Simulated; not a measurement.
## Stack of 1T-SnSSe under alpha-Al2Se3 ferroelectric layer, upper layer turned by 180° in a perpendicular field

Aim: how the stack of 1T-SnSSe under alpha-Al2Se3 ferroelectric layer, upper layer turned by 180° screens a field along its normal, and what the field does to its bands. A positive field points along +c.

Method: plane-wave DFT, PBE-D3(BJ), built-in PAW.

**1. Set-up**

The cell holds 8 atoms: 4 Se, 1 Sn, 1 S and 2 Al. Its edges and angles: a = 3.788 Å, b = 3.788 Å, c = 54.410 Å, α = 90.0°, β = 90.0°, γ = 120.0°. Regions: layer 1: 1T-SnSSe, 3 atoms (1 Se, 1 Sn and 1 S); layer 2: alpha-Al2Se3 ferroelectric layer, 5 atoms (3 Se and 2 Al). Vacuum lies along c.

**2. Relaxation**

The starting cell is a guess, so the in-plane lattice and the atoms are relaxed first, with the slab cut off from its images along the normal.

input.yaml

```yaml
crystal:
  lattice:
    - [3.7875, 0.0, 0.0]
    - [-1.89375, 3.2800712168, 0.0]
    - [0.0, 0.0, 54.4099894822]
  atoms:
    - { symbol: Se, position: [0.6666666667, 0.3333333333, 0.3923911804] }
    - { symbol: Sn, position: [0.0, 0.0, 0.4135902992] }
    - { symbol: S, position: [0.3333333333, 0.6666666667, 0.4300289569] }
    - { symbol: Se, position: [0.3333333333, 0.6666666667, 0.4860848398] }
    - { symbol: Al, position: [0.0, 0.0, 0.5094259007] }
    - { symbol: Se, position: [0.0, 0.0, 0.5537192377] }
    - { symbol: Al, position: [0.6666666667, 0.3333333333, 0.584635097] }
    - { symbol: Se, position: [0.3333333333, 0.6666666667, 0.6076088196] }
  periodic: [true, true, false]
kpoints:
  mp_grid: { grid: [12, 12, 1] }
hamiltonian:
  xc: pbe
  dispersion: d3bj
scf:
  occupations: { method: fermi_dirac, width: 0.05 }
  convergence: { dr2_threshold: 1.0e-09 }
relax:
  f_tol: 0.004
  max_steps: 90
  cell: {}
output:
  write_potential: true
  write_density: true
  volumetric_format: npy
```

Launch:

```sh
> dft run input.yaml --threads 4 --pin off --max-ram 6144MiB --backend cpu --events-out ev --progress --plain --runs-dir out
```

Numbers of over 12 decimals in the logs are rounded to 6 here.

What it wrote:

```text
Warning: relax.cell: scf.convergence.dr2_threshold = 1e-9 eV is looser than the 1.69734748322e-10 eV advised for a relaxation that steers and ends on the stress (1e-10 eV for each atom of the cell: 8, times the square of relax.cell.stress_2d_tol = 0.05 N/m over 21.7 Å (the atoms' height at the walk's start and 5 Å past either face), 2.303e-2 GPa, over a crystal's default 0.05). What an SCF threshold leaves in a stress goes as its square root, and in the free energy as the threshold itself, and one threshold admits the most on a small cell: [figures from the program's tests cut] Set scf.convergence.dr2_threshold to 1.69734748322e-10 eV or tighter. [rest of the remark cut]
Engine: dft, x86_64-unknown-linux-gnu
Pseudopotentials: kind: paw
Pseudopotential: Se, paw, valence charge 16, recommended cutoff 420 eV (normal), Se.paw
Pseudopotential: Sn, paw, valence charge 14, recommended cutoff 420 eV (normal), Sn.paw
Pseudopotential: S, paw, valence charge 6, recommended cutoff 420 eV (normal), S.paw
Pseudopotential: Al, paw, valence charge 3, recommended cutoff 420 eV (normal), Al.paw
Functional definition: PBE
  parameter kappa = 0.804
  parameter beta = 0.066725
  exchange = pbe_x(kappa = kappa, mu = beta*pi^2/3)
  correlation = pbe_c(beta = beta)
Crystal: 8 atoms, lattice volume = 675.950 Å³
Basis set: ecut = 420 eV, 13249 PW (Γ), exchange–correlation on 54×54×750 points (8 copies of the dense FFT grid, shifted against one another)
Bands: 54, of which v1, the nominal top of the filled ones, is band 45 counted from 1 (44 counted from 0)
Symmetry: 6 space group operations
Space group: P3m1 (ITA 156), of the structure as read, at distance tolerance 8.8e-5 Å
k-points: 19 of 144 (time reversal used)
Non-local potential: Se, projectors of the file, l = 0: 2, l = 1: 2, l = 2: 3, l = 3: 1
Non-local potential: Sn, projectors of the file, l = 0: 2, l = 1: 2, l = 2: 2, l = 3: 2
Non-local potential: S, projectors of the file, l = 0: 2, l = 1: 2, l = 2: 2
Non-local potential: Al, projectors of the file, l = 0: 2, l = 1: 2, l = 2: 1
PAW form: soft (Blöchl's): semilocal exchange-correlation on the pseudo side does not see the compensation charge
PAW one-centre angular grid: Se, 590 points (default); XC on 64 Gauss nodes
PAW one-centre angular grid: Sn, 590 points (default); XC on 64 Gauss nodes
PAW one-centre angular grid: S, 110 points (default); XC on 64 Gauss nodes
PAW one-centre angular grid: Al, 110 points (default); XC on 64 Gauss nodes
Initial density: superposition of atomic densities (neutral atoms: chi_scale 0, normalization atom), corrected by the library's trained network
Initial wavefunctions: pseudopotential atomic-orbital guess
Functional: x = pbe(κ = 0.804, μ = 0.219515), c = pbe(β = 0.066725)
SCF iter   1: F=—  HF=-29881.986239 eV  |F-HF|=—  |Δ(HF+E_count)|=         —  Δρ=1.86e-3  dr2=5.58e-1  ethr=1.77e-3  ⟨swp⟩=16.7  Hψ=6692  notcnv=0  defer=13
preconditioner: auto → Resta (q_TF=auto, 1.950 Å⁻¹)  ε∞=1.9  [insulator: Δε(μ)=1.016 eV  Ē_g=9.633 eV  σ=0.050 eV  W_gap=1.00  n_scr=74 (ndim 8)  ℏωp=9.0 eV  f_vac=0.717  D(μ)=0.00/eV (n_scr^D=0)  ε∞_Penn≈1.9  vacuum switching on, ρ_ref=6.7e-3 e/Å³]
SCF iter   2: F=—  HF=-29882.471573 eV  |F-HF|=—  |Δ(HF+E_count)|=   4.85e-1  Δρ=1.03e-2  dr2=5.65e1  ethr=6.20e-4  ⟨swp⟩=4.9  Hψ=1935  notcnv=0  defer=61  recentre
preconditioner: auto → LDOS  [metal: Δε(μ)=0.025 eV  Ē_g=9.157 eV  σ=0.050 eV  W_gap=0.13  n_scr=74 (ndim 8)  ℏωp=8.9 eV  f_vac=0.717  D(μ)=5.79/eV (n_scr^D=20)  β→1.0]
SCF iter   3: F=—  HF=-29881.971379 eV  |F-HF|=—  |Δ(HF+E_count)|=   5.00e-1  Δρ=1.48e-3  dr2=4.57e-1  ethr=6.20e-4  ⟨swp⟩=4.2  Hψ=1817  notcnv=0  defer=45
SCF iter   4: F=—  HF=-29881.947019 eV  |F-HF|=—  |Δ(HF+E_count)|=   2.44e-2  Δρ=1.03e-3  dr2=2.39e-1  ethr=5.08e-4  ⟨swp⟩=2.0  Hψ=1375  notcnv=0  defer=52
SCF iter   5: F=—  HF=-29881.927966 eV  |F-HF|=—  |Δ(HF+E_count)|=   1.91e-2  Δρ=4.79e-4  dr2=8.57e-2  ethr=2.66e-4  ⟨swp⟩=3.0  Hψ=1396  notcnv=0  defer=60
SCF iter   6: F=—  HF=-29881.923614 eV  |F-HF|=—  |Δ(HF+E_count)|=   4.35e-3  Δρ=3.44e-4  dr2=4.53e-2  ethr=9.52e-5  ⟨swp⟩=3.1  Hψ=1527  notcnv=0  defer=43
SCF iter   7: F=—  HF=-29881.921799 eV  |F-HF|=—  |Δ(HF+E_count)|=   1.82e-3  Δρ=2.47e-4  dr2=3.11e-2  ethr=5.03e-5  ⟨swp⟩=1.9  Hψ=1200  notcnv=0  defer=43
SCF iter   8: F=—  HF=-29881.919688 eV  |F-HF|=—  |Δ(HF+E_count)|=   2.11e-3  Δρ=1.57e-4  dr2=1.01e-2  ethr=3.46e-5  ⟨swp⟩=2.2  Hψ=1198  notcnv=0  defer=43
SCF iter   9: F=—  HF=-29881.918825 eV  |F-HF|=—  |Δ(HF+E_count)|=   8.63e-4  Δρ=5.68e-5  dr2=4.52e-4  ethr=1.13e-5  ⟨swp⟩=2.3  Hψ=1312  notcnv=0  defer=43
SCF iter  10: F=—  HF=-29881.918782 eV  |F-HF|=—  |Δ(HF+E_count)|=   4.25e-5  Δρ=2.26e-5  dr2=1.71e-5  ethr=5.02e-7  ⟨swp⟩=2.6  Hψ=1729  notcnv=0  defer=43
SCF iter  11: F=—  HF=-29881.918737 eV  |F-HF|=—  |Δ(HF+E_count)|=   4.54e-5  Δρ=9.69e-6  dr2=3.50e-6  ethr=1.90e-8  ⟨swp⟩=3.4  Hψ=1772  notcnv=0  defer=43
SCF iter  12: F=—  HF=-29881.918709 eV  |F-HF|=—  |Δ(HF+E_count)|=   2.80e-5  Δρ=4.80e-6  dr2=5.11e-7  ethr=3.89e-9  ⟨swp⟩=2.9  Hψ=1509  notcnv=0  defer=43
SCF iter  13: F=—  HF=-29881.918709 eV  |F-HF|=—  |Δ(HF+E_count)|=   1.58e-7  Δρ=2.12e-6  dr2=1.49e-7  ethr=5.68e-10  ⟨swp⟩=3.5  Hψ=2008  notcnv=0  defer=43
SCF iter  14: F=—  HF=-29881.918709 eV  |F-HF|=—  |Δ(HF+E_count)|=   4.09e-8  Δρ=8.49e-7  dr2=7.57e-9  ethr=1.66e-10  ⟨swp⟩=2.8  Hψ=1360  notcnv=0  defer=43
SCF iter  15: F=—  HF=-29881.918709 eV  |F-HF|=—  |Δ(HF+E_count)|=   1.71e-8  Δρ=4.36e-7  dr2=4.90e-9  ethr=8.41e-12  ⟨swp⟩=3.5  Hψ=1796  notcnv=0  defer=43
SCF iter  16: F=-29881.918709 eV  HF=-29881.918709 eV  |F-HF|=3.48e-9  |Δ(HF+E_count)|=   3.66e-9  Δρ=1.84e-7  dr2=4.14e-10  ethr=1.11e-12  ⟨swp⟩=11.1  Hψ=7988  notcnv=0
SCF 1 converged in 16 iterations: F = -29881.918709 eV  dr2 = 4.14e-10
  greatest PAW one-centre occupation: 1.000 electrons in one spin orbital (limit 2), on the Se atom at site 0 (counted from 0), in its partial waves of l = 2
relax step   1: F+E_penalty+E_count = -29881.91870928 eV  Δ(F+E_penalty+E_count) = +0.000e0 eV  max|allowed force component| = 5.013e0 eV/Å  Δτ_max = 0.0000 Å  P = +14.634 N/m  Ω = 675.950 Å³  fix = [c, alpha, beta]  reactions: c +0.000 N/m  (16 SCF iters, accepted)
Crystal: 8 atoms, lattice volume = 682.849 Å³
Basis set: ecut = 420 eV, 13357 PW (Γ), exchange–correlation on 54×54×750 points (8 copies of the dense FFT grid, shifted against one another)
Initial density: handed on by an earlier stage of this run
Initial wavefunctions: those handed on with the density
[...]
relax step   6: F+E_penalty+E_count = -29884.91294404 eV  Δ(F+E_penalty+E_count) = -5.559e-2 eV  max|allowed force component| = 1.400e-1 eV/Å  Δτ_max = 0.1819 Å  P = -0.138 N/m  Ω = 658.615 Å³  energy of the carried Pulay correction = +1.233e-3 eV  fix = [c, alpha, beta]  reactions: c -0.000 N/m  (11 SCF iters, accepted)
relax step   7: F+E_penalty+E_count = -29884.91924339 eV  Δ(F+E_penalty+E_count) = -6.299e-3 eV  max|allowed force component| = 4.687e-1 eV/Å  Δτ_max = 0.1722 Å  P = +0.796 N/m  Ω = 657.243 Å³  energy of the carried Pulay correction = +1.332e-3 eV  fix = [c, alpha, beta]  reactions: c +0.000 N/m  (11 SCF iters, accepted)
relax step   8: F+E_penalty+E_count = -29884.92683666 eV  Δ(F+E_penalty+E_count) = -7.593e-3 eV  max|allowed force component| = 1.889e-1 eV/Å  Δτ_max = 0.0411 Å  P = +0.371 N/m  Ω = 657.335 Å³  energy of the carried Pulay correction = +1.325e-3 eV  fix = [c, alpha, beta]  reactions: c +0.000 N/m  (9 SCF iters, accepted)
relax step   9: F+E_penalty+E_count = -29884.92823241 eV  Δ(F+E_penalty+E_count) = -1.396e-3 eV  max|allowed force component| = 2.531e-2 eV/Å  Δτ_max = 0.0181 Å  P = -0.011 N/m  Ω = 658.483 Å³  energy of the carried Pulay correction = +1.242e-3 eV  fix = [c, alpha, beta]  reactions: c -0.000 N/m  (9 SCF iters, accepted)
relax step  10: F+E_penalty+E_count = -29884.92824902 eV  Δ(F+E_penalty+E_count) = -1.661e-5 eV  max|allowed force component| = 5.240e-3 eV/Å  Δτ_max = 0.0039 Å  P = -0.031 N/m  Ω = 658.744 Å³  energy of the carried Pulay correction = +1.223e-3 eV  fix = [c, alpha, beta]  reactions: c -0.000 N/m  (8 SCF iters, accepted)
relax step  11: F+E_penalty+E_count = -29884.92827226 eV  Δ(F+E_penalty+E_count) = -2.325e-5 eV  max|allowed force component| = 3.496e-3 eV/Å  Δτ_max = 0.0028 Å  P = -0.003 N/m  Ω = 658.516 Å³  energy of the carried Pulay correction = +1.240e-3 eV  fix = [c, alpha, beta]  reactions: c -0.000 N/m  (7 SCF iters, accepted)
Basis set: ecut = 420 eV, 12925 PW (Γ), exchange–correlation on 50×50×750 points (8 copies of the dense FFT grid, shifted against one another)
Initial wavefunctions: pseudopotential atomic-orbital guess (no wavefunctions were taken with the density)
iter 1 solved again at ethr=3.17e-7 eV; its pass at ethr=3.10e-3 eV (dr2=2.85e-4 eV) is discarded
SCF iter   1: F=—  HF=-29884.927511 eV  |F-HF|=—  |Δ(HF+E_count)|=         —  Δρ=1.03e-5  dr2=1.13e-7  ethr=3.17e-7  ⟨swp⟩=6.5  Hψ=9991  notcnv=0
eigensolver tolerance schedule: the retry pair's looser diagonalisation over-reported the residual by 2520.77 of it (diagonalisation noise at 0.35 of the residual, at the tolerance the schedule requests for it); recorded, not acted on — ethr = c·dr2/N_el stays at c = 1.0e-1
SCF iter   2: F=—  HF=-29884.927475 eV  |F-HF|=—  |Δ(HF+E_count)|=   3.56e-5  Δρ=3.25e-6  dr2=1.48e-7  ethr=1.26e-10  ⟨swp⟩=5.0  Hψ=3344  notcnv=0
SCF iter   3: F=—  HF=-29884.927475 eV  |F-HF|=—  |Δ(HF+E_count)|=   8.18e-8  Δρ=1.69e-6  dr2=5.37e-8  ethr=1.26e-10  ⟨swp⟩=2.7  Hψ=1985  notcnv=0
SCF iter   4: F=—  HF=-29884.927475 eV  |F-HF|=—  |Δ(HF+E_count)|=   4.97e-9  Δρ=5.40e-7  dr2=3.77e-9  ethr=5.97e-11  ⟨swp⟩=2.9  Hψ=1704  notcnv=0
SCF iter   5: F=-29884.927475 eV  HF=-29884.927475 eV  |F-HF|=1.67e-10  |Δ(HF+E_count)|=  2.22e-10  Δρ=1.80e-7  dr2=5.26e-10  ethr=1.11e-12  ⟨swp⟩=13.5  Hψ=8930  notcnv=0
SCF 12 converged in 5 iterations: F = -29884.927475 eV  dr2 = 5.26e-10
relax step  12: F+E_penalty+E_count = -29884.92747535 eV  Δ(F+E_penalty+E_count) = +7.969e-4 eV  max|allowed force component| = 3.362e-3 eV/Å  Δτ_max = 0.0000 Å  P = -0.027 N/m  Ω = 658.516 Å³  fix = [c, alpha, beta]  reactions: c -0.000 N/m  stress off target by 2.75e-2 N/m on what of the cell is left free  SCF on the basis re-selected at this cell (its energy is not comparable with the rows above)  (5 SCF iters)
basis re-selected at this cell: Δ(F+E_penalty+E_count) = +7.969e-4 eV, ΔP = -0.025 N/m vs the last step (what re-selecting the basis moved, of the pressure what is left beyond the Pulay correction that the steps carried, after the strain that the cell walked since its last selection, with what the two solves' SCF thresholds leave and, on support functions, any second-order correction that the steps lacked; it is no measure of the basis error at this ecutwfc). The dense FFT grid was sized anew with the basis: this SCF ran on 25×25×375 points, the steps before it on 27×27×375, so part of this shift can come from that change (see relax.cell in the input reference). [rest of the remark cut]
SCF converged after 5 iterations
Free energy (F): -29884.927475 eV
Harris-Foulkes:  -29884.927475 eV  (|F-HF|=1.67e-10)
Internal energy: -29884.920411 eV  (E = F + TS)
E sigma→0 (E₀):  -29884.923943 eV
Entropy (-TS):   -0.007065 eV (-0.883 meV/atom)
Fermi energy:    -5.699388 eV
--- Per-component energies (eV) ---
  E_band       = -2846.110828
  E_kinetic    = 816.898290
  E_local      = -499429.665830  (includes V_loc(G=0)·N_el)
  E_nonlocal   = -2366.673649
  E_hartree    = 249132.628264
  E_xc         = -975.696101
  E_vxc        = -634.217873  (∫ρ·V_xc dr)
  E_paw        = -13320.497487  (= ΣΔE_a)
  E_vpaw       = 502.298071  (= ΣTr[D̂ρ^β])
  E_aug_tail   = -0.002381  (compensation charges beyond the density's cutoff)
  E_ewald      = 236260.316405
  E_disp       = -2.227921  (pairwise vdW)
  E_smearing   = -0.007065  (= −TS)
  E_closure    = 0.000000  (closes the sum)
  Σ components = -29884.927475   (vs F -29884.927475, Δ=0.00e0)
--- Forces (eV/Å), atoms counted from 1 ---
  atom   1  Se     0.00000000    -0.00000000     0.00322081
  atom   2  Sn     0.00000000    -0.00000000    -0.00323981
  atom   3  S      0.00000000     0.00000000    -0.00016196
  atom   4  Se     0.00000000     0.00000000    -0.00012161
  atom   5  Al     0.00000000    -0.00000000     0.00336200
  atom   6  Se     0.00000000     0.00000000    -0.00294773
  atom   7  Al     0.00000000     0.00000000     0.00059626
  atom   8  Se     0.00000000    -0.00000000    -0.00071138
  max |Σ_I F_I| component: 3.42e-6 eV/Å
--- 2D stress c σ (N/m, compression-positive) ---
       -0.027489      -0.000000       0.000000
       -0.000000      -0.027489      -0.000000
        0.000000      -0.000000      -0.000000
  P = ½ c Tr σ = -0.0275 N/m
--- Band table (eV; the first three rows and the last of 19) ---
  k-point 0: bands = [... 41 lower, -6.2623, -6.2623, -5.8171, -5.8171, -4.8758, -3.7411, -3.2806, -2.5941, ... 5 higher]
  k-point 1: bands = [... 41 lower, -6.6157, -6.4580, -6.1633, -5.7731, -4.5386, -3.3294, -2.8489, -2.2351, ... 5 higher]
  k-point 2: bands = [... 41 lower, -6.8295, -6.6909, -6.6123, -5.7985, -4.2769, -2.9381, -2.5234, -2.2108, ... 5 higher]
  k-point 18: bands = [... 41 lower, -7.7748, -7.6202, -7.5434, -6.2157, -4.6740, -3.6175, -2.5092, -1.3647, ... 5 higher]
  the weakly bound empty levels are not read free of the cell's end (no_gap_told)
--- Relaxed structure (11 steps of the walk, 11 accepted, 1 SCFs on fresh bases) ---
  F+E_penalty+E_count = -29884.92747535 eV   max|allowed force component| = 3.362e-3 eV/Å   (the final SCF, on the basis selected at the relaxed cell)
  cell:  # Å, volume = 658.5156 Å³
    - [3.738337, 0.0, 0]
    - [-1.869168, 3.237494, 0]
    - [0, 0, 54.4099894822]
  atoms:
    - { symbol: Se, position: [0.666667, 0.333333, 0.371780] }
    - { symbol: Sn, position: [-1.8503717076816678e-17, -3.238150488543893e-17, 0.401576] }
    - { symbol: S, position: [0.333333, 0.666667, 0.428596] }
    - { symbol: Se, position: [0.333333, 0.666667, 0.496791] }
    - { symbol: Al, position: [-1.8503717076816678e-17, -3.238150488543893e-17, 0.517640] }
    - { symbol: Se, position: [-1.8503717076816678e-17, -3.238150488543893e-17, 0.560278] }
    - { symbol: Al, position: [0.666667, 0.333333, 0.588977] }
    - { symbol: Se, position: [0.333333, 0.666667, 0.611847] }
```

It took 8.7 min on 4 threads of Intel Xeon at 2.50GHz (Skylake/Cascade Lake), shared host; peak memory 1.5 GiB.

Relaxation path:

```csv
step,energy less that of the first step (eV),largest force component (eV/Å),volume (Å³)
1,0.0000,5.0135,675.95
2,-1.4871,2.7202,682.85
3,-2.3791,1.4286,680.40
4,-2.7872,0.5513,672.74
5,-2.9386,0.1669,666.30
6,-2.9942,0.1400,658.62
7,-3.0005,0.4687,657.24
8,-3.0081,0.1889,657.34
9,-3.0095,0.0253,658.48
10,-3.0095,0.0052,658.74
11,-3.0096,0.0035,658.52
12*,-3.0088,0.0034,658.52
```

Relaxation steps marked * repeat the geometry before them on a plane-wave basis chosen anew for their cell, so energy and pressure can jump there.

The run keeps the 6 symmetry operations that it works with, so distortions that break them were not tested.

```csv
cell as run,before,after,change
a (Å),3.788,3.738,-1.3 %
b (Å),3.788,3.738,-1.3 %
```

The atoms that moved most (Å, along periodic axes as changes of fractional coordinates times the final cell, across vacuum about the mean position):

```csv
atom,dx,dy,dz,length
Se1,0.000,0.000,-1.121,1.121
Sn2,0.000,0.000,-0.654,0.654
Se4,0.000,0.000,0.583,0.583
Al5,0.000,0.000,0.447,0.447
Se6,0.000,0.000,0.357,0.357
Al7,0.000,0.000,0.236,0.236
Se8,0.000,0.000,0.231,0.231
S3,0.000,0.000,-0.078,0.078
```

Final coordinates:

```cif
data_structure
_symmetry_space_group_name_H-M 'P 1'
_symmetry_Int_Tables_number 1
_cell_length_a 3.7383
_cell_length_b 3.7383
_cell_length_c 54.4100
_cell_angle_alpha 90.000
_cell_angle_beta 90.000
_cell_angle_gamma 120.000
_cell_volume 658.52
loop_
_atom_site_label
_atom_site_type_symbol
_atom_site_fract_x
_atom_site_fract_y
_atom_site_fract_z
_atom_site_occupancy
Se1 Se 0.66667 0.33333 0.37178 1
Sn2 Sn 0.00000 0.00000 0.40158 1
S3 S 0.33333 0.66667 0.42860 1
Se4 Se 0.33333 0.66667 0.49679 1
Al5 Al 0.00000 0.00000 0.51764 1
Se6 Se 0.00000 0.00000 0.56028 1
Al7 Al 0.66667 0.33333 0.58898 1
Se8 Se 0.33333 0.66667 0.61185 1
```

Numbers from this step:

- energy at zero smearing: -29884.9239 eV

The lattice constant a goes from 3.788 to 3.738 Å.

(Part 1 of 2 ends here.)

[Logs are printed without paths, hosts, clocks, repeated set-up lines and the standing remarks that a program may print on its own settings, such as how far it seeks lower states.]

[Hosts, paths, dates, database ids (printed as entryN), source tags and the programs' standing remarks are cut or masked in the printed files.]

[Maps of the electrostatic potential energy from the program leave out the sawtooth potential of an applied field or a dipole correction, so their vacuum need not be flat; planar profiles and work functions include it.]
